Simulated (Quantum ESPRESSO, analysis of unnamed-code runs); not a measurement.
# KBr (Fm-3m):Mg_K (+1), modes by finite differences (Quantum ESPRESSO)

Aim: the highest vibrational modes at Mg_K in KBr (Fm-3m), charge +1, from forces under small displacements. Model: a cell of 64 host atoms with 1 K taken out and 1 Mg put in.

Program: Quantum ESPRESSO 7.5. Level of theory: Quantum ESPRESSO plane-wave DFT, PBE, GBRV 1.5 PBE potentials; relaxation and finite-displacement force constants of a defect supercell. Results are calculated unless marked as measured.

**1. The starting structure**

The cell holds 64 atoms: 31 K, 32 Br and 1 Mg. Its edges and angles: a = 13.343 Å, b = 13.343 Å, c = 13.343 Å, α = 90.0°, β = 90.0°, γ = 90.0°. It derives from KBr. Nearest the centre at fractional (0.500, 0.500, 0.500): Mg57 at 0.04 Å, Br63 at 3.32 Å, Br62 at 3.32 Å, Br46 at 3.33 Å, Br31 at 3.34 Å, Br53 at 3.34 Å, Br61 at 3.37 Å, K59 at 4.69 Å. The cell carries charge +1.

The host's cell was relaxed beforehand at this level; the supercell's shortest repeat is 13.3 Å, and it is sampled at the zone centre.

**2. Relaxation**

Harmonic modes want a structure without forces; the start is slightly displaced and has no symmetry.

Input file pw.in:

```
&CONTROL
  calculation = 'relax'
  prefix = 'pwscf'
  outdir = './tmp'
  pseudo_dir = './pseudo'
  tprnfor = .true.
  disk_io = 'low'
  nstep = 90
  forc_conv_thr = 0.00047
  etot_conv_thr = 0.0001
/
&SYSTEM
  ibrav = 0
  nat = 64
  ntyp = 3
  ecutwfc = 45
  ecutrho = 360
  nbnd = 264
  occupations = 'smearing'
  smearing = 'fd'
  degauss = 0.00073499
  tot_charge = 1
  nosym = .true.
/
&ELECTRONS
  conv_thr = 6d-08
  electron_maxstep = 100
  mixing_beta = 0.5
/
&IONS
  ion_dynamics = 'bfgs'
/
ATOMIC_SPECIES
K     39.0983 k_pbe_v1.4.uspp.F.UPF
Br    79.9040 br_pbe_v1.4.uspp.F.UPF
Mg    24.3050 mg_pbe_v1.4.uspp.F.UPF
CELL_PARAMETERS angstrom
  13.3431737519    0.0000000000    0.0000000000
   0.0000000000   13.3431737519    0.0000000000
   0.0000000000    0.0000000000   13.3431737519
ATOMIC_POSITIONS crystal
K     -0.0009015075   -0.0014888051   -0.0002792008
K      0.0004726521    0.2512771098    0.2501233287
K      0.2493787303   -0.0008822268    0.2508417178
K      0.2518377746    0.2503066386   -0.0013864715
Br    -0.0010772533    0.0017986940    0.2502280744
Br    -0.0019472146    0.2499059112   -0.0013076641
Br     0.2492925730   -0.0005486017   -0.0008018857
Br     0.2506220917    0.2499290806    0.2493373789
K      0.0004605027    0.0009328987    0.4981529619
K     -0.0002886084    0.2488974729    0.7498053440
K      0.2485504737    0.0000232595    0.7499574100
K      0.2496578725    0.2488219521    0.4995546146
Br    -0.0012268396   -0.0015234855    0.7502526975
Br    -0.0012470983    0.2513156122    0.5008055666
Br     0.2477541138    0.0003059192    0.4987614829
Br     0.2500371619    0.2500490498    0.7477646662
K     -0.0002624067    0.4997124484    0.0010814525
K     -0.0013281474    0.7508296848    0.2487645674
K      0.2496275726    0.4990551650    0.2516286207
K      0.2506387683    0.7527336815    0.0007216233
Br     0.0009499158    0.5009450707    0.2493180653
Br    -0.0000787239    0.7515180671   -0.0004457906
Br     0.2502122428    0.4999761412    0.0006848631
Br     0.2495897804    0.7498287193    0.2502724780
K      0.0001158156    0.4990276233    0.5010070127
K     -0.0014597140    0.7486497415    0.7485582608
K      0.2510870415    0.4995946148    0.7489083897
K      0.2487229185    0.7504734231    0.4988141794
Br    -0.0014300326    0.5006902328    0.7486546967
Br    -0.0003624754    0.7499923989    0.4994993672
Br     0.2499391892    0.5015050094    0.4994189229
Br     0.2485843243    0.7479351850    0.7497698080
K      0.4996040031    0.0002980073   -0.0005218900
K      0.4994619288    0.2491891182    0.2494157015
K      0.7501801221   -0.0004275812    0.2501129138
K      0.7521372582    0.2505386104   -0.0017717934
Br     0.5019487825    0.0003909981    0.2489416911
Br     0.5010196775    0.2500198479   -0.0006916104
Br     0.7492878281   -0.0011167865    0.0000540939
Br     0.7512015320    0.2496345861    0.2504730780
K      0.5021085456   -0.0013654067    0.5002894990
K      0.4996555127    0.2488092157    0.7488467730
K      0.7499828169    0.0004877364    0.7494024025
K      0.7500611442    0.2508118855    0.5003333854
Br     0.5009765333    0.0005186873    0.7505486015
Br     0.5020534478    0.2507005513    0.5001455476
Br     0.7507980978   -0.0010332516    0.4996203623
Br     0.7508917153    0.2507091117    0.7517406223
K      0.5000117735    0.4983560945    0.0021890372
K      0.5012285977    0.7488097988    0.2515466601
K      0.7500364263    0.4979608351    0.2495274506
K      0.7494279054    0.7517883843   -0.0008904201
Br     0.4997148909    0.4996888737    0.2495739701
Br     0.4989724251    0.7502462910    0.0012105118
Br     0.7507014572    0.4989573330   -0.0012925888
Br     0.7501337465    0.7492056835    0.2492915865
Mg     0.4981117372    0.5021926848    0.5010304361
K      0.4989051623    0.7510209830    0.7515091842
K      0.7473137350    0.4993828926    0.7495638520
K      0.7507287484    0.7498634522    0.4997409559
Br     0.4999343806    0.5020834538    0.7524281860
Br     0.4994100057    0.7489587440    0.5030268884
Br     0.7488986002    0.4993553985    0.5000411238
Br     0.7505432511    0.7511568112    0.7504395250
K_POINTS gamma
```

The run is started by

```
$ OMP_NUM_THREADS=1 mpirun -n 4 pw.x -in pw.in > pw.out
```

Output:

```text
[shortened: banners, details of potentials and solvers, and blank lines are left out]
     gamma-point specific algorithms are used
     one sub-group per band group will be used
     scalapack distributed-memory algorithm (size of sub-group:  2*  2 procs)
     bravais-lattice index     =            0
     lattice parameter (alat)  =      25.2149  a.u.
     unit-cell volume          =   16031.4950 (a.u.)^3
     number of atoms/cell      =           64
     number of atomic types    =            3
     number of electrons       =       512.00
     number of Kohn-Sham states=          264
     kinetic-energy cutoff     =      45.0000  Ry
     charge density cutoff     =     360.0000  Ry
     scf convergence threshold =      6.0E-08
     mixing beta               =       0.5000
     number of iterations used =            8  plain     mixing
     energy convergence thresh.=      1.0E-04
     force convergence thresh. =      4.7E-04
     Exchange-correlation=  SLA  PW   PBX  PBC
                           (   1   4   3   4   0   0   0)
     nstep                     =           90
     crystal axes: (cart. coord. in units of alat)
               a(1) = (   1.000000   0.000000   0.000000 )
               a(2) = (   0.000000   1.000000   0.000000 )
               a(3) = (   0.000000   0.000000   1.000000 )
     PseudoPot. # 1 for K  read from file:
     k_pbe_v1.4.uspp.F.UPF
     Pseudo is Ultrasoft + core correction, Zval =  9.0
[...]
PseudoPot. # 2 for Br read from file:
     br_pbe_v1.4.uspp.F.UPF
     Pseudo is Ultrasoft + core correction, Zval =  7.0
[...]
PseudoPot. # 3 for Mg read from file:
     mg_pbe_v1.4.uspp.F.UPF
     Pseudo is Ultrasoft, Zval = 10.0
[...]
atomic species   valence    mass     pseudopotential
     K                 9.00    39.09830     K ( 1.00)
     Br                7.00    79.90400     Br( 1.00)
     Mg               10.00    24.30500     Mg( 1.00)
     No symmetry found
     site n.     atom                  positions (alat units)
         1        K      tau(   1) = (  -0.0009015  -0.0014888  -0.0002792  )
         2        K      tau(   2) = (   0.0004727   0.2512771   0.2501233  )
         3        K      tau(   3) = (   0.2493787  -0.0008822   0.2508417  )
         4        K      tau(   4) = (   0.2518378   0.2503066  -0.0013865  )
[...]
number of k points=     1  Fermi-Dirac smearing, width (Ry)=  0.0007
                       cart. coord. in units 2pi/alat
        k(    1) = (   0.0000000   0.0000000   0.0000000), wk =   2.0000000
     Dense  grid:   924623 G-vectors     FFT dimensions: ( 160, 160, 160)
     Smooth grid:   326852 G-vectors     FFT dimensions: ( 108, 108, 108)
     starting charge     497.0932, renormalised to     512.0000
     Self-consistent Calculation
     iteration #  1     ecut=    45.00 Ry     beta= 0.50
     total energy              =   -3398.52364028 Ry
     estimated scf accuracy    <       3.30923029 Ry
     iteration #  2     ecut=    45.00 Ry     beta= 0.50
     total energy              =   -3399.31347657 Ry
     estimated scf accuracy    <       0.28796695 Ry
     iteration #  3     ecut=    45.00 Ry     beta= 0.50
     total energy              =   -3399.43206222 Ry
     estimated scf accuracy    <       0.05687581 Ry
[...]
estimated scf accuracy    <       0.00000059 Ry
[... 120 further cycles ...]
     iteration #  4     ecut=    45.00 Ry     beta= 0.50
     total energy              =   -3399.59483044 Ry
     estimated scf accuracy    <       0.00000001 Ry
     iteration #  5     ecut=    45.00 Ry     beta= 0.50
     total energy              =   -3399.59483045 Ry
     estimated scf accuracy    <          2.2E-09 Ry
     iteration #  6     ecut=    45.00 Ry     beta= 0.50
     End of self-consistent calculation
          k = 0.0000 0.0000 0.0000 ( 40717 PWs)   bands (ev):
   -73.6572 -40.4159 -40.4147 -40.4143 -27.3608 -27.3594 -27.3572 -27.0292
   -27.0284 -27.0245 -27.0238 -27.0209 -27.0201 -27.0181 -27.0179 -27.0170
   -27.0161 -27.0155 -27.0127 -27.0021 -27.0009 -27.0006 -26.8951 -26.8903
   -26.8900 -26.8891 -26.8889 -26.8884 -26.8882 -26.8878 -26.8876 -26.8874
[...]
the Fermi energy is     1.8614 ev
!    total energy              =   -3399.59483045 Ry
     estimated scf accuracy    <          1.8E-10 Ry
     smearing contrib. (-TS)   =       0.00000000 Ry
     internal energy E=F+TS    =   -3399.59483045 Ry
     The total energy is F=E-TS. E is the sum of the following terms:
     one-electron contribution =   -1096.04657854 Ry
     hartree contribution      =     688.57617949 Ry
     xc contribution           =   -1135.95945940 Ry
     ewald contribution        =   -1856.16497200 Ry
     convergence has been achieved in   6 iterations
     Forces acting on atoms (cartesian axes, Ry/au):
     atom    1 type  1   force =     0.00009235    0.00000587   -0.00002567
     atom    2 type  1   force =    -0.00004472   -0.00007962    0.00007529
     atom    3 type  1   force =     0.00006837   -0.00000237    0.00008470
     atom    4 type  1   force =    -0.00001172    0.00003163    0.00015047
[...]
Total force =     0.002778     Total SCF correction =     0.000020
     Energy error            =      3.8E-05 Ry
     Gradient error          =      6.3E-04 Ry/Bohr
     number of scf cycles    =  20
     number of bfgs steps    =  19
     energy             old  =   -3399.5947922657 Ry
     energy             new  =   -3399.5948304515 Ry
     CASE: energy            _new < energy            _old
     new trust radius        =       0.0046551586 bohr
     new conv_thr            =       0.0000000006 Ry
ATOMIC_POSITIONS (crystal)
K               -0.0003312734        0.0000483318       -0.0003701271
K                0.0003628171        0.2493871827        0.2486068298
K                0.2489575310       -0.0001142316        0.2485747246
K                0.2493179719        0.2490311599       -0.0007281916
[...]
Self-consistent Calculation
     iteration #  1     ecut=    45.00 Ry     beta= 0.50
     total energy              =   -3399.59486953 Ry
     estimated scf accuracy    <       0.00001103 Ry
     iteration #  2     ecut=    45.00 Ry     beta= 0.50
     total energy              =   -3399.59487295 Ry
     estimated scf accuracy    <       0.00000054 Ry
     iteration #  3     ecut=    45.00 Ry     beta= 0.50
     total energy              =   -3399.59487349 Ry
     estimated scf accuracy    <       0.00000014 Ry
[...]
estimated scf accuracy    <       0.00000003 Ry
     iteration #  5     ecut=    45.00 Ry     beta= 0.50
     total energy              =   -3399.59487360 Ry
     estimated scf accuracy    <          1.8E-09 Ry
     iteration #  6     ecut=    45.00 Ry     beta= 0.50
     total energy              =   -3399.59487361 Ry
     estimated scf accuracy    <          6.4E-10 Ry
     iteration #  7     ecut=    45.00 Ry     beta= 0.50
     End of self-consistent calculation
          k = 0.0000 0.0000 0.0000 ( 40717 PWs)   bands (ev):
   -73.6563 -40.4150 -40.4139 -40.4135 -27.3555 -27.3545 -27.3522 -27.0252
   -27.0243 -27.0224 -27.0209 -27.0192 -27.0185 -27.0180 -27.0177 -27.0170
   -27.0170 -27.0160 -27.0140 -27.0055 -27.0044 -27.0042 -26.8977 -26.8913
   -26.8909 -26.8903 -26.8901 -26.8898 -26.8894 -26.8891 -26.8890 -26.8886
[...]
the Fermi energy is     1.8618 ev
!    total energy              =   -3399.59487361 Ry
     estimated scf accuracy    <          1.6E-10 Ry
     smearing contrib. (-TS)   =       0.00000000 Ry
     internal energy E=F+TS    =   -3399.59487361 Ry
     The total energy is F=E-TS. E is the sum of the following terms:
     one-electron contribution =   -1096.13128794 Ry
     hartree contribution      =     688.61830549 Ry
     xc contribution           =   -1135.95985062 Ry
     ewald contribution        =   -1856.12204053 Ry
     convergence has been achieved in   7 iterations
     Forces acting on atoms (cartesian axes, Ry/au):
     atom    1 type  1   force =     0.00008163    0.00001162   -0.00001683
     atom    2 type  1   force =    -0.00005064   -0.00006124    0.00008239
     atom    3 type  1   force =     0.00008114    0.00001988    0.00009979
     atom    4 type  1   force =    -0.00000378    0.00004615    0.00014459
[...]
Total force =     0.002112     Total SCF correction =     0.000047
     Energy error            =      4.3E-05 Ry
     Gradient error          =      4.6E-04 Ry/Bohr
     bfgs converged in  21 scf cycles and  20 bfgs steps
     (criteria: energy <  1.0E-04 Ry, force <  4.7E-04 Ry/Bohr)
     End of BFGS Geometry Optimization
     Final energy             =   -3399.5948736073 Ry
Begin final coordinates
ATOMIC_POSITIONS (crystal)
K               -0.0003312734        0.0000483318       -0.0003701271
K                0.0003628171        0.2493871827        0.2486068298
K                0.2489575310       -0.0001142316        0.2485747246
K                0.2493179719        0.2490311599       -0.0007281916
[...]
End final coordinates
   JOB DONE.
```

Elapsed: 58 min, on 4 MPI ranks of Arm Neoverse V1, shared host; peak memory 5.4 GiB.

The steps of the relaxation:

```csv
step,energy less that of the first step (eV)
0,0.0000
1,-0.1292
2,-0.2667
3,-0.4632
4,-0.7372
5,-1.1035
6,-1.5437
7,-1.8979
8,-1.9186
9,-1.9277
10,-1.9371
11,-1.9503
12,-1.9677
13,-1.9883
14,-2.0070
15,-2.0117
16,-2.0119
17,-2.0122
18,-2.0126
19,-2.0131
20,-2.0137
```

The atoms that moved most (Å):

```csv
atom,dx,dy,dz,length
Br61,-0.005,-0.026,-0.568,0.568
Br31,0.552,-0.020,0.010,0.552
Br53,0.003,0.002,0.551,0.551
Br63,-0.542,0.009,0.001,0.542
Br46,-0.027,0.542,-0.001,0.542
Br62,0.004,-0.536,-0.030,0.537
Br15,0.086,-0.005,0.012,0.087
Br37,-0.025,-0.010,0.071,0.076
```

First to last step the energy falls by 2.014 eV; the largest move, 0.57 Å, is that of Br61.

**3. Displaced atoms**

Forces at +u and −u give one row of force constants by a central difference; the threshold is tighter, since small differences of forces are read.

7 atoms, those nearest to the centre (Br31, Br46, Br53, Mg57, Br61, Br62 and Br63) are moved by ±0.015 Å along x, y and z, one at a time: 42 runs. The first:

Input file pw.in:

```
&CONTROL
  calculation = 'scf'
  prefix = 'pwscf'
  outdir = './tmp'
  pseudo_dir = './pseudo'
  tprnfor = .true.
  disk_io = 'low'
/
&SYSTEM
  ibrav = 0
  nat = 64
  ntyp = 3
  ecutwfc = 45
  ecutrho = 360
  nbnd = 264
  occupations = 'smearing'
  smearing = 'fd'
  degauss = 0.00073499
  tot_charge = 1
  nosym = .true.
/
&ELECTRONS
  conv_thr = 1d-09
  electron_maxstep = 100
  mixing_beta = 0.5
  startingpot = 'file'
  startingwfc = 'file'
/
ATOMIC_SPECIES
K     39.0983 k_pbe_v1.4.uspp.F.UPF
Br    79.9040 br_pbe_v1.4.uspp.F.UPF
Mg    24.3050 mg_pbe_v1.4.uspp.F.UPF
CELL_PARAMETERS angstrom
  13.3431737519    0.0000000000    0.0000000000
   0.0000000000   13.3431737519    0.0000000000
   0.0000000000    0.0000000000   13.3431737519
ATOMIC_POSITIONS crystal
K     -0.0003312734    0.0000483318   -0.0003701271
K      0.0003628171    0.2493871827    0.2486068298
[... 28 atom lines left out ...]
Br     0.2924355987    0.5000233433    0.5002047370
[... 14 atom lines left out ...]
Br     0.5000179045    0.2912904359    0.5000609951
[... 6 atom lines left out ...]
Br     0.4999235862    0.4998389472    0.2908510777
[... 3 atom lines left out ...]
Mg     0.4996434832    0.5001412758    0.5005242824
[... 4 atom lines left out ...]
Br     0.4996813866    0.7087872862    0.5007615499
Br     0.7082477704    0.5000245380    0.5001433679
Br     0.7486821567    0.7494823143    0.7491673817
K_POINTS gamma
```

Output:

```text
[shortened: banners, details of potentials and solvers, and blank lines are left out]
[banner, memory and clock lines left out]
     gamma-point specific algorithms are used
     one sub-group per band group will be used
     bravais-lattice index     =            0
     lattice parameter (alat)  =      25.2149  a.u.
     unit-cell volume          =   16031.4950 (a.u.)^3
     number of atoms/cell      =           64
     number of atomic types    =            3
     number of electrons       =       512.00
     number of Kohn-Sham states=          264
     kinetic-energy cutoff     =      45.0000  Ry
     charge density cutoff     =     360.0000  Ry
     scf convergence threshold =      1.0E-09
     mixing beta               =       0.5000
     number of iterations used =            8  plain     mixing
     Exchange-correlation=  SLA  PW   PBX  PBC
                           (   1   4   3   4   0   0   0)
     crystal axes: (cart. coord. in units of alat)
[...]
The initial density is read from file :
     ./tmp/pwscf.save/charge-density
     Self-consistent Calculation
     iteration #  1     ecut=    45.00 Ry     beta= 0.50
     total energy              =   -3399.59206891 Ry
     estimated scf accuracy    <       0.01105030 Ry
     iteration #  2     ecut=    45.00 Ry     beta= 0.50
[...]
total energy              =   -3399.59485208 Ry
     estimated scf accuracy    <       0.00000001 Ry
     iteration #  9     ecut=    45.00 Ry     beta= 0.50
[...]
k = 0.0000 0.0000 0.0000 ( 40717 PWs)   bands (ev):
   -73.6415 -40.4004 -40.3993 -40.3983 -27.3624 -27.3528 -27.3505 -27.0240
[...]
the Fermi energy is     1.8628 ev
!    total energy              =   -3399.59485208 Ry
     estimated scf accuracy    <          9.3E-10 Ry
[...]
convergence has been achieved in   9 iterations
     Forces acting on atoms (cartesian axes, Ry/au):
     atom    1 type  1   force =     0.00007930    0.00001189   -0.00001799
[...]
Total force =     0.002599     Total SCF correction =     0.000105
```

The job ended after 3 min (4 MPI ranks; peak memory 5.5 GiB).

Force on Mg57 when it is itself moved (eV/Å):

| move | Fx | Fy | Fz |
| --- | --- | --- | --- |
| −x | 0.0426 | 0.0031 | -0.0028 |
| +x | -0.0413 | 0.0031 | -0.0028 |
| −y | 0.0006 | 0.0437 | -0.0028 |
| +y | 0.0006 | -0.0377 | -0.0028 |
| −z | 0.0006 | 0.0031 | 0.0356 |
| +z | 0.0006 | 0.0031 | -0.0414 |

The 42 runs took 2.2 h together.

**4. The modes**

The force constants among the moved atoms are symmetrised, corrected on the diagonal by the sum over all atoms, weighted by the masses and diagonalised.

Frequencies (cm⁻¹): 49, 49, 49, 60, 61, 63, 63, 63, 75, 76, 76, 89, 89, 90, 91, 92, 92, 110, 174, 179, 181.

The highest, neighbours within 1.3 cm⁻¹ together:

```
mode (cm⁻¹)  modes   mostly on  share
        181      1        Mg57   0.95
        179      1        Mg57   0.95
        174      1        Mg57   0.95
        110      1  6 Br atoms   1.00
         92      3  6 Br atoms   1.00
         89      3  6 Br atoms   1.00
```

**5. What came out**

* atoms displaced: 7
* highest modes: 181, 179, 174, 110 cm⁻¹
* highest mode lies on: Mg57, share 0.95

In words: The highest mode lies at 181 cm⁻¹, with a share of 0.95 on Mg57. In the relaxed cell the nearest neighbours of Mg57 are Br31 at 2.78 Å, Br63 at 2.78 Å and Br62 at 2.78 Å. The host's spectrum isn't part of this session; modes inside it are discrete here only because the other atoms are held. The runs told in this session's steps took 3.1 h of wall time together, on 4 MPI ranks. Limits: harmonic modes at zero temperature, one cell at the zone centre, and PBE's own bond lengths, which move frequencies by a few per cent; hydrogen in a bridge or a short hydrogen bond is strongly anharmonic, and modes on the outer displaced atoms depend on the cut.

[Logs are printed without paths, hosts, clocks, repeated set-up lines and the standing remarks that a program may print on its own settings, such as how far it seeks lower states.]

[Hosts, paths, dates, database ids (printed as entryN), source tags and the programs' standing remarks are cut or masked in the printed files.]
